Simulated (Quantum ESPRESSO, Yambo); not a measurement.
# Quasiparticle gap of MoSeS (2H monolayer (Janus)) in Yambo, part 3 of 3

Aim: the G0W0 gap of MoSeS (2H monolayer (Janus)) on PBE, step by step.

Quantum ESPRESSO 7.5 and Yambo 5.3.0; PBE and many-body steps on it, plane waves. Known limits of the many-body steps: not at the basis limit; no spin-orbit coupling.

So far. Step 4 (Bands along the symmetry lines): The gap is 1.560 eV, as in the run before at this level. Step 5 (Empty states on the mesh, 6×6×1 mesh, 76 bands): On this mesh the gap is 1.560 eV.

**7. Screening and self-energy, 6×6×1 mesh, 76 bands, screening to 95.2 eV**

Now the one-shot GW correction: screening in the RPA, then the self-energy of the levels asked for.

This step: G0W0 on PBE, plane waves, norm-conserving pseudopotentials.

File gw1.in:

```
HF_and_locXC
gw0
dyson
ppa
em1d
rim_cut
rim_w
RandQpts= 3000000
RandGvec= 100 RL
CUTGeo= "slab z"
RandGvecW= 9 RL
EXXRLvcs= 104 Ry
VXCRLvcs= 416 Ry
Chimod= "HARTREE"
% BndsRnXp
 1 | 76 |
%
NGsBlkXp= 7 Ry
% LongDrXp
 1 | 1 | 0 |
%
% GbndRnge
 1 | 76 |
%
DysSolver= "n"
ExtendOut
PPAPntXp= 27.21138 eV
% QPkrange
 1 | 1 | 21 | 24 |
 7 | 7 | 21 | 24 |
%
```

Run with:

```bash
$ OMP_NUM_THREADS=2 mpirun -n 4 yambo -F gw1.in -J gw1 -C gw1 > gw1.log
```

What it wrote:

```text
 Yambo, version 5.3.0

 [02] CORE Variables Setup
 =========================

  [... cell, symmetries and grids as in the set-up ...]

  [02.05] Energies & Occupations
  ==============================

  [X] === General ===
  [X] Electronic Temperature                        :  0.000000  0.000000 [eV K]
  [X] Bosonic    Temperature                        :  0.000000  0.000000 [eV K]
  [X] Finite Temperature mode                       : no
  [X] El. density                                   :  0.30025E+24 [cm-3]
  [X] Fermi Level                                   :  1.149715 [eV]

  [X] === Gaps and Widths ===
  [X] Conduction Band Min                           :  1.559724 [eV]
  [X] Valence Band Max                              :  0.000000 [eV]
  [X] Filled Bands                                  :  22
  [X] Empty Bands                                   :   23   76
  [X] Direct Gap                                    :  1.565663 [eV]
  [X] Direct Gap localized at k                     :   7
  [X] Indirect Gap                                  :  1.559724 [eV]
  [X] Indirect Gap between kpts                     :   1   7
  [X] Last valence band width                       :  0.883112 [eV]
  [X] 1st conduction band width                     :  1.241595 [eV]

 [03] Transferred momenta grid and indexing
 ==========================================

 IBZ Q-points                                      :   7
 BZ  Q-points                                      :   36

 K/Q-points units:
 rlu = crystal or reduced units; cc = cartesian coordinates; iku = interal k-units

 Q [1]          [rlu]:  0.000000  0.000000  0.000000
 Q [2]          [rlu]: -0.55873E-18  0.16667       0.0000
 Q [3]          [rlu]: -0.11175E-17  0.33333       0.0000
 Q [4]          [rlu]:  0.16762E-17 -0.50000       0.0000
 Q [5]          [rlu]:  0.166667  0.166667  0.000000
 Q [6]          [rlu]:  0.166667  0.333333  0.000000
 Q [7]          [rlu]:  0.333333  0.333333  0.000000

 [04] Coloumb potential Random Integration (RIM)
 ===============================================

 Performing RIM of v_slab

  [04.01] RIM initialization
  ==========================

  * Diagonal components only detected *

  8 x (sBL volume)        :  0.055738 [a.u.]
  sBZ random points       :  3000000
  Points outside the sBZ  :  24001124
  RL volume               :  0.250822 [a.u.]
  Integrated volume       :  0.250811 [a.u.]

  [04.02] RIM integrals
  =====================

  Gamma point sphere radius             :  0.046200 [a.u.]
  Points outside the sphere             :  2398760
  [Int_sBZ(q=0) 1/q^2]*(Vol_sBZ)^(-1/3) =:  7.607759
                                 should be <:  7.795600

  Summary of Coulomb integrals for non-metallic bands |Q|[au] RIM/Bare

  Q [1] 0.100000E-4 0.975904 * Q [2] 0.196760 1.061153
  Q [5] 0.340798 1.039458 * Q [3] 0.393519 1.032010
  Q [6] 0.520577 1.019573 * Q [4] 0.590279 1.015583
  Q [7] 0.681596 1.011505
  Non-periodic chartesian directions : none
  Optical renormalization            :  30.23562 [au]
  Polarizability dimension           : length

 [05] Coloumb potential CutOffslab
 =================================

 Cut directionsZ
 Slab Cutoff:Z
 Symmetry test passed : yes

 [06] Dipoles
 ============

  [06.01] Setup: observables and procedures
  =========================================

  [WARNING] [x,Vnl] slows the Dipoles computation. To neglect it rename the ns.kb_pp file

 [07] Dynamic Dielectric Matrix (PPA)
 ====================================

 [WR./gw1//ndb.pp]---------------------------------------------------------------
  Brillouin Zone Q/K grids (IBZ/BZ)                :    7   36    7   36
  RL vectors                                       :  21345 [WF]
  Coulomb cutoff potential                         : slab z
  Electronic Temperature                           :  0.000000 [K]
  Bosonic    Temperature                           :  0.000000 [K]
  PPA    diel. fun.  energies                      : Perdew, Burke & Ernzerhof(X)+Perdew, Burke & Ernzerhof(C)
  wavefunctions                                    : Perdew, Burke & Ernzerhof(X)+Perdew, Burke & Ernzerhof(C)
  Global Gauge                                     : length
  X matrix size                                    :   343
  X band range                                     :    1   76
  X e/h energy range                               : -1.000000 -1.000000 [eV]
  X Time ordering                                  : R
  X Hxc Kernel                                     : HARTREE
  X Drude frequency                                :  0.000000  0.000000
  X poles                                          :  100.0000 [o/o]
  RL vectors in the sum                            :  21345
  [r,Vnl] included                                 : yes
  Field direction                                  :  0.707107E-5  0.707107E-5   0.00000
  BZ energy Double Grid                            : no
  BZ energy DbGd points                            : 0
  BZ Q point size factor                           : -1.000000
  X Optical Averaged directions                    : none

 [08] Local Exchange-Correlation + Non-Local Fock
 ================================================

 [VXC] Plane waves :  141473
 [EXS] Plane waves :  17607

 QP @ state[ 1 ] K range:  1  1
 QP @ state[ 1 ] b range:  21  24
 QP @ state[ 2 ] K range:   7   7
 QP @ state[ 2 ] b range:  21  24

 [xc] Functional : Perdew, Burke & Ernzerhof(X)+Perdew, Burke & Ernzerhof(C)
 [xc] LIBXC used to calculate xc functional
  PP Number of Atomic Species                      :  3
  NLCC RL compoments                               :  141473
  PP Number of Atomic Species                      :  3
  NLCC RL compoments                               :  141473

 [xc] E_xc :  -35.40891 [Ha]
      E_xc :  -70.81781 [Ry]

  Local XC kind (lXC) : Perdew, Burke & Ernzerhof(X)+Perdew, Burke & Ernzerhof(C)
  Non-Local XC kind (nlXC) : Hartree-Fock

  Corrections @ K [1] :  [eV]
 <21|nlXC|21> = -18.02000  0.73323E-17 <21|lXC|21> = -16.63532  0.000000
 <22|nlXC|22> = -16.25667  0.92088E-17 <22|lXC|22> = -15.27093 -0.18882E-15
 <23|nlXC|23> = -11.36138  0.62352E-18 <23|lXC|23> = -15.76188  0.000000
 <24|nlXC|24> = -11.36139  0.33554E-18 <24|lXC|24> = -15.76189 -0.18882E-15

  Corrections @ K [7] :  [eV]
 <21|nlXC|21> = -17.84281 -0.40755E-17 <21|lXC|21> = -14.94058 -0.18882E-15
 <22|nlXC|22> = -16.80335  0.17096E-17 <22|lXC|22> = -16.37047  0.000000
 <23|nlXC|23> = -13.43358 -0.75180E-18 <23|lXC|23> = -17.55880  0.94408E-16
 <24|nlXC|24> = -10.74398 -0.59973E-18 <24|lXC|24> = -15.54064 -0.33043E-15

  [08.01] Hartree-Fock occupations report
  =======================================

  [Hartree-Fock] === General ===
  [Hartree-Fock] Electronic Temperature             :  0.000000  0.000000 [eV K]
  [Hartree-Fock] Bosonic    Temperature             :  0.000000  0.000000 [eV K]
  [Hartree-Fock] Finite Temperature mode            : no
  [Hartree-Fock] El. density                        :  0.30025E+24 [cm-3]
  [Hartree-Fock] Fermi Level                        :  1.149715 [eV]

  [Hartree-Fock] === Gaps and Widths ===
  [Hartree-Fock] Conduction Band Min                :  1.733087 [eV]
  [Hartree-Fock] Valence Band Max                   : -0.241155 [eV]
  [Hartree-Fock] Filled Bands                       :  22
  [Hartree-Fock] Empty Bands                        :   23   76
  [Hartree-Fock] Direct Gap                         :  2.322816 [eV]
  [Hartree-Fock] Direct Gap localized at k          :   5
  [Hartree-Fock] Indirect Gap                       :  1.974241 [eV]
  [Hartree-Fock] Indirect Gap between kpts          :   2   5
  [Hartree-Fock] Last valence band width            :  0.744584 [eV]
  [Hartree-Fock] 1st conduction band width          :  5.468732 [eV]

 [09] Dyson equation: Newton solver
 ==================================

  [09.01] RIM-W interpolation
  ===========================

  [WARNING] RIM-W works only for 2D semiconductors with slab cutoff
  Found compatible q grid: 2D
  q_min[ 1 ]:  0.16667      0.96313E-11   0.0000     [rlu]
   0.166667  0.083333  0.000000 [iku]
  q_min[ 2 ]:  0.55873E-18  0.16667       0.0000     [rlu]
  -0.59177E-11  0.16667       0.0000     [iku]
  G-vectors :   9
  G-vectors loaded:   63
  Number of interpolated frequencies:  2

  Evaluating coefficients q = 0
  Evaluating coefficients q = 0

  [09.02] RIM-W integrals
  =======================

  8 x (sBL volume)        :  0.055738 [a.u.]
  sBZ random points       :  3000000
  Points outside the sBZ  :  24001124
  RL volume               :  0.250822 [a.u.]
  Integrated volume       :  0.250811 [a.u.]

  [09.03] RIM integrals
  =====================

  Comparison between head Wc = W - v averages: < Wc > [au] RIM-W/RIM

   < -Wc [Q = 1] > 0.427024E-1 0.651846E-4 * < -Wc [Q = 2] > 0.005443 0.005235
   < -Wc [Q = 3] > 0.948893E-3 0.930047E-3 * < -Wc [Q = 4] > 0.319214E-3 0.315823E-3
   < -Wc [Q = 5] > 0.001383 0.001349 * < -Wc [Q = 6] > 0.451803E-3 0.446660E-3
   < -Wc [Q = 7] > 0.214533E-3 0.213121E-3

  Comparison between head Wc = W - v averages: < Wc > [au] RIM-W/RIM

   < -Wc [G = 1,G`=0] > 0.427024E-1 0.651846E-4 * < -Wc [G = 2,G`=0] >-0.002816 0.000000
   < -Wc [G = 3,G`=0] >-0.002816 0.000000 * < -Wc [G = 4,G`=0] > 0.221607E-4  0.00000
   < -Wc [G = 5,G`=0] > 0.221624E-4  0.00000 * < -Wc [G = 6,G`=0] > 0.175923E-3  0.00000
   < -Wc [G = 7,G`=0] > 0.175923E-3  0.00000 * < -Wc [G = 8,G`=0] >-0.341393E-4  0.00000
   < -Wc [G = 9,G`=0] >-0.341397E-4  0.00000

 [10] G0W0 (W PPA)
 =================

 [  GW  ] Bands range     :    1   76
 [GW/PPA] G damping       :  0.100000 [eV]

 QP @ state[ 1 ] K range:  1  1
 QP @ state[ 1 ] b range:  21  24
 QP @ state[ 2 ] K range:   7   7
 QP @ state[ 2 ] b range:  21  24

  Sc/G bands                                       :    1   76
  Sc/G damping                                     :  0.100000 ev
  Sc bands terminator                              : no
  Sx RL components                                 :  17607

  QP @ state[ 1 ] K range                          :  1  1
  QP @ state[ 1 ] b range                          :  21  24
  QP @ state[ 2 ] K range                          :   7   7
  QP @ state[ 2 ] b range                          :  21  24
  GF energies kind                                 : Perdew, Burke & Ernzerhof(X)+Perdew, Burke & Ernzerhof(C)
  GF WF`s kind                                     : Perdew, Burke & Ernzerhof(X)+Perdew, Burke & Ernzerhof(C)
  Xs energies kind                                 : Perdew, Burke & Ernzerhof(X)+Perdew, Burke & Ernzerhof(C)
  Xs WF`s kind                                     : Perdew, Burke & Ernzerhof(X)+Perdew, Burke & Ernzerhof(C)

 [14] Game Over & Game summary
```

This step gave:

* G0W0 gap on the points computed: 2.424 eV
* starting gap on the mesh: 1.560 eV
* k of the valence top: 0.3333, 0.3333, 0
* k of the conduction bottom: 0.3333, 0.3333, 0
* least direct G0W0 gap on the computed points: 2.424 eV
* Z at the valence top: 0.7372
* Z at the conduction bottom: 0.7317

The gap on the mesh goes from 1.56 eV to 2.42 eV, a correction of +0.86 eV.

Limits: finite bands, cutoff and mesh; no spin-orbit coupling. v1 is the top filled band, c1 the lowest empty one. The levels before and after the correction (eV, zero at the valence-band top of each column):

|  | conduction bottom | valence top |
| --- | --- | --- |
| Kohn-Sham | 1.56 | 0.00 |
| G0W0 | 2.42 | 0.00 |

```
                        level  energy (eV)
Kohn-Sham  (0.333 0.333 0) v2       -2.089
Kohn-Sham  (0.333 0.333 0) v1       -0.006
Kohn-Sham  (0.333 0.333 0) c1        1.560
Kohn-Sham  (0.333 0.333 0) c2        2.838
     G0W0  (0.333 0.333 0) v2       -2.580
     G0W0  (0.333 0.333 0) v1        0.000
     G0W0  (0.333 0.333 0) c1        2.424
     G0W0  (0.333 0.333 0) c2        3.613
```

**8. Where the time went**

Times are wall times on the hardware named with each run, good to a factor of about two.

```
                          step     time  memory (GiB)
                    relaxation  3.2 min           1.4
                  ground state     27 s           1.3
bands along the symmetry lines    8.7 s           1.1
      empty states on the mesh     12 s          0.96
```

**9. Summary of results**

```
PBE gap              : 1.56 eV, indirect (only 6 meV under the direct gap)
G0W0 gap on the mesh : 2.42 eV
GW settings          : 6×6×1 mesh, 76 bands, screening to 95.2 eV, Godby-Needs plasmon pole
known limits         : not at the basis limit; no spin-orbit coupling
```

**Reading.** G0W0 moves the gap on the mesh from 1.56 eV to 2.42 eV (+0.86 eV), with Z of 0.74 and 0.73 at the edges. Only 2 of the mesh's irreducible points were corrected, so a valley elsewhere could overtake. The dearest step here is «relaxation». Against experiment, by G0W0@PBE: the direct gap of 2.42 eV lies +0.67 eV from the measured 1.755 eV (exciton, 77 K, on SiO2/Si, 2021). An exciton line or allowed optical edge lies below the quasiparticle gap by the binding energy; a forbidden edge can push the onset above it. The computed sheet is free-standing; a substrate or cover screens it further and lowers both gap and binding, while the exciton line moves little. The calculation has static nuclei and no excitons; a measured gap holds zero-point and thermal motion, which mostly lowers it. Bands and cutoff are finite, so the gap is not at the basis limit. The miss can reach some tenths of an eV and take either sign; the mesh is an error of its own. In the G0W0 run levels were corrected at 2 k points alone, so a gap called «on the mesh» is the least over those, and an edge elsewhere would be missed. The many-body steps are scalar-relativistic: spin-orbit coupling is not in them.

[Paths, hosts, dates, memory and timing lines, banners, echoed tables and standing remarks are left out of the program output.]

[Logs are printed without paths, hosts, clocks, repeated set-up lines and the standing remarks that a program may print on its own settings, such as how far it seeks lower states.]

[Runs of the session that timed out or met a known fault of the program may be left out.]

[Hosts, paths, dates, database ids (printed as entryN), source tags and the programs' standing remarks are cut or masked in the printed files.]
